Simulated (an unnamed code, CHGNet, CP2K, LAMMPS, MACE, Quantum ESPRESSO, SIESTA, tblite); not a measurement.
# SIESTA runs on Na+ PF6- in dimethyl sulfoxide and ethylene carbonate at 300 K (96 atoms), part 2 of 2

Wanted: SIESTA inputs and outputs for Na+ PF6- in dimethyl sulfoxide and ethylene carbonate at 300 K (96 atoms), checked against a plane-wave reference.

Program: SIESTA 5.4.2; the method stands at each step. Banners, paths, timers and routine set-up lines are dropped from the logs unmarked, and long logs keep their key lines alone; longer cuts are marked. The potentials were converted by us to PSML.

So far. Step 2 (PBE, DZP, shift 0.01 Ry, mesh 500 Ry): Forces lie 41 % from the reference's.

## Step 3: PBE, DZP, shift 0.04 Ry, mesh 500 Ry

Method: Kohn-Sham DFT, PBE, PseudoDojo 0.4.1 norm-conserving pseudopotentials (converted to PSML), numerical atomic orbitals (DZP), diagonalisation.

input.fdf

```
SystemLabel cell
NumberOfAtoms 96
NumberOfSpecies 7
%block ChemicalSpeciesLabel
  1 6 C
  2 16 S
  3 8 O
  4 1 H
  5 15 P
  6 9 F
  7 11 Na
%endblock ChemicalSpeciesLabel
LatticeConstant 1.0 Ang
%block LatticeVectors
  10.52015 0.00000 0.00000
  0.00000 10.52015 0.00000
  0.00000 0.00000 10.52015
%endblock LatticeVectors
PAO.BasisSize DZP
PAO.EnergyShift 0.04 Ry
XC.Functional GGA
XC.Authors PBE
MeshCutoff 500 Ry
%block kgrid_Monkhorst_Pack
  1 0 0 0.0
  0 1 0 0.0
  0 0 1 0.0
%endblock kgrid_Monkhorst_Pack
SolutionMethod diagon
OccupationFunction FD
ElectronicTemperature 580 K
SCF.Mixer.Method Pulay
SCF.Mixer.Weight 0.15
SCF.Mixer.History 8
SCF.Mix Hamiltonian
MaxSCFIterations 300
SCF.DM.Tolerance 1e-04
SCF.H.Tolerance 1.0e-3 eV
WriteForces T
Write.HirshfeldPop T
Write.VoronoiPop T
Write.DM F
Write.H F
XML.Write F
AtomicCoordinatesFormat Fractional
%block AtomicCoordinatesAndAtomicSpecies
[... 96 atom lines left out: the same atoms as in the first run ...]
%endblock AtomicCoordinatesAndAtomicSpecies
```

Command:

```bash
OMP_NUM_THREADS=1 mpirun -np 2 siesta < input.fdf > output.txt
```

Output:

```text
Version         : 5.4.2
reinit: System Name:
reinit: System Label: cell
initatom: Reading input for the pseudopotentials and atomic orbitals ----------
Species number:   1 Atomic number:    6 Label: C
Species number:   2 Atomic number:   16 Label: S
Species number:   3 Atomic number:    8 Label: O
Species number:   4 Atomic number:    1 Label: H
Species number:   5 Atomic number:   15 Label: P
Species number:   6 Atomic number:    9 Label: F
Species number:   7 Atomic number:   11 Label: Na
Ground state valence configuration (from tables):   2s02  2p02  3d00  4f00
[... lines left out ...]
SCF Convergence by DM+H criterion
[... lines left out ...]
SCF cycle converged after 13 iterations
[... lines left out ...]
   Max    4.863065
[... lines left out ...]
   Max    4.863065    constrained
Stress tensor Voigt[x,y,z,yz,xz,xy] (kbar):       47.42       48.86       44.91       -1.29       -3.88       -9.35
[... lines left out ...]
siesta: FreeEng =    -22420.659557
[... lines left out ...]
siesta:         Fermi =      -1.682713
[... lines left out ...]
siesta:         -47.06287533        -60.58770945  kBar
[... lines left out ...]
     6     0.001104    0.998896  H
     7     0.010067    0.989933  H
[...]
11    -0.019265    4.019265  C
    12     0.343889    5.656111  S
[...]
14    -0.216462    6.216462  O
[...]
22     0.328362    5.671638  S
[...]
24    -0.214963    6.214963  O
[...]
81     0.217783    4.782217  P
    82    -0.144856    7.144856  F
    83    -0.143290    7.143290  F
    84    -0.112307    7.112307  F
[...]
88     0.236468    4.763532  P
[...]
95     0.090679    8.909321  Na
    96     0.170176    8.829824  Na
--------------------
 Total    -0.000058
Voronoi Atomic Populations:
Atom #   charge [q] valence [e]  Species
[...]
32     0.376802    5.623198  S
[...]
42     0.423217    5.576783  S
[...]
73    -0.034649    6.034649  O
    74     0.138935    3.861065  C
    75     0.133776    3.866224  C
    76    -0.028926    6.028926  O
[...]
79    -0.034405    1.034405  H
    80    -0.014226    1.014226  H
    81     0.453808    4.546192  P
[...]
88     0.453657    4.546343  P
[...]
93    -0.183273    7.183273  F
    94    -0.187588    7.187588  F
    95     0.157284    8.842716  Na
    96     0.226533    8.773467  Na
--------------------
 Total    -0.000057
```

Against the reference:

- r.m.s. force component: 1.077 eV/Å
- r.m.s. difference of force components: 452.8 meV/Å
- longest difference of force vectors: 2270 meV/Å
- force difference over r.m.s. force: 44.65 %
- slope of forces against the reference's: 0.9643
- correlation of force components: 0.908
- gap (highest filled to lowest empty level): 4.044 eV
- gap difference: -0.0253 eV
- pressure: -4.706 GPa
- pressure difference: -8.001 GPa

This is a coarse setting, run to see what it loses.

Against the first run (41 %), the force difference from the reference is 45 %.

## Step 4: PBE, DZ, shift 0.01 Ry, mesh 500 Ry

Method: Kohn-Sham DFT, PBE, PseudoDojo 0.4.1 norm-conserving pseudopotentials (converted to PSML), numerical atomic orbitals (DZ), diagonalisation.

Edit input.fdf of step 3 so:

```diff
@@ -18,4 +18,4 @@
 %endblock LatticeVectors
-PAO.BasisSize DZP
-PAO.EnergyShift 0.04 Ry
+PAO.BasisSize DZ
+PAO.EnergyShift 0.01 Ry
 XC.Functional GGA
```

Output:

```text
Version         : 5.4.2
reinit: System Name:
reinit: System Label: cell
initatom: Reading input for the pseudopotentials and atomic orbitals ----------
Species number:   1 Atomic number:    6 Label: C
Species number:   2 Atomic number:   16 Label: S
Species number:   3 Atomic number:    8 Label: O
Species number:   4 Atomic number:    1 Label: H
[... lines left out ...]
SCF Convergence by DM+H criterion
[... lines left out ...]
SCF cycle converged after 13 iterations
[... lines left out ...]
   Max    9.765846
[... lines left out ...]
   Max    9.765846    constrained
Stress tensor Voigt[x,y,z,yz,xz,xy] (kbar):     -123.27     -122.46     -133.51      -10.33      -18.77       -9.57
[... lines left out ...]
siesta: FreeEng =    -22428.850570
[... lines left out ...]
siesta:         Fermi =      -3.795824
[... lines left out ...]
siesta:         126.41556051        128.39841580  kBar
[... lines left out ...]
    83    -0.188694    7.188694  F
    84    -0.173686    7.173686  F
[...]
88     0.578251    4.421749  P
[...]
95     0.203934    8.796066  Na
    96     0.283383    8.716617  Na
--------------------
 Total     0.000012
Voronoi Atomic Populations:
Atom #   charge [q] valence [e]  Species
[...]
32     0.337995    5.662005  S
[...]
42     0.382307    5.617693  S
[...]
73    -0.064193    6.064193  O
    74     0.038095    3.961905  C
    75     0.038436    3.961564  C
    76    -0.065557    6.065557  O
[...]
79     0.019555    0.980445  H
    80     0.037843    0.962157  H
    81     0.544829    4.455171  P
[...]
88     0.552190    4.447810  P
[...]
93    -0.192979    7.192979  F
    94    -0.200409    7.200409  F
    95     0.181906    8.818094  Na
    96     0.247827    8.752173  Na
--------------------
 Total     0.000012
```

Compared with the plane-wave run:

- r.m.s. force component: 2.236 eV/Å
- r.m.s. difference of force components: 1755 meV/Å
- longest difference of force vectors: 9092 meV/Å
- force difference over r.m.s. force: 173 %
- slope of forces against the reference's: 1.435
- correlation of force components: 0.6506
- gap (highest filled to lowest empty level): 3.395 eV
- gap difference: -0.6749 eV
- pressure: 12.64 GPa
- pressure difference: 9.347 GPa

This is a coarse setting, run to see what it loses.

Against the first run (41 %), the force difference from the reference is 173 %, with 512 basis functions against 904: the smaller basis costs accuracy.

## Step 5: All runs compared

Differences are against the plane-wave reference, forces as r.m.s. over components; share is that over the reference's r.m.s. force, slope the least-squares factor from reference forces to these. Total energies of different programs have different zeros and aren't compared.

| run | Δ force, r.m.s. (meV/Å) | share (%) | slope | Δ pressure (GPa) | Δ gap (eV) | cores | CPU time | memory (GiB) |
| --- | --- | --- | --- | --- | --- | --- | --- | --- |
| reference | - | - | - | - | - | 4 | 39 s | 1.3 |
| SIESTA PBE, DZP, shift 0.01 Ry, mesh 500 Ry | 411 | 40.5 | 1.102 | 1.26 | 0.0327 | 2 | - | - |
| SIESTA PBE, DZP, shift 0.04 Ry, mesh 500 Ry (coarse) | 453 | 44.7 | 0.964 | -8.00 | -0.0253 | 2 | - | - |
| SIESTA PBE, DZ, shift 0.01 Ry, mesh 500 Ry (coarse) | 1755 | 173 | 1.435 | 9.35 | -0.675 | 2 | - | - |

Rows marked coarse were listed beforehand as settings not expected to be converged; some can still land near the reference.

CPU time is summed over cores on a shared host, where runs went side by side, so it is rough. Memory under MPI is the largest rank's times the ranks.

## Step 6: Results

```
nearest in forces : SIESTA PBE, DZP, shift 0.01 Ry, mesh 500 Ry, 41 %
```

The PBE run in local orbitals, coarse settings apart, differs by 41 % (SIESTA PBE, DZP, shift 0.01 Ry, mesh 500 Ry); basis, grid and potentials can all enter, and differences of this size make the forces unusable. Runs with settings chosen to be coarse differ by 45 % (SIESTA PBE, DZP, shift 0.04 Ry, mesh 500 Ry) to 173 % (SIESTA PBE, DZ, shift 0.01 Ry, mesh 500 Ry), their programs' other errors included. At the same functional, gaps differ from the reference's 4.07 eV by between -0.67 and +0.03 eV. In pressure, SIESTA PBE, DZ, shift 0.01 Ry, mesh 500 Ry misses by +9.3 GPa, at the same functional. With short bonds to hydrogen, sets of potentials differ among themselves by several per cent in forces even at converged cutoffs, so the reference isn't exact here either. The network of contacts between molecules at the start is that of the classical potential that made the cell, and needn't be the one that DFT or experiment would give. The reference's PBE has no dispersion term, which matters for the binding between molecules or layers. The density was typed from a rule of thumb and may lie off the real one at this temperature. The electronic-structure runs sample only Γ, in a cell whose shortest periodic width is 11 Å.

[Also dropped from logs without a mark: logging warnings of Python, and SIESTA's first energy breakdown and zero terms.]

[Logs are printed without paths, hosts, clocks, repeated set-up lines and the standing remarks that a program may print on its own settings, such as how far it seeks lower states.]

[Hosts, paths, dates, database ids (printed as entryN), source tags and the programs' standing remarks are cut or masked in the printed files.]

[This study's Quantum ESPRESSO runs used version 7.5.]
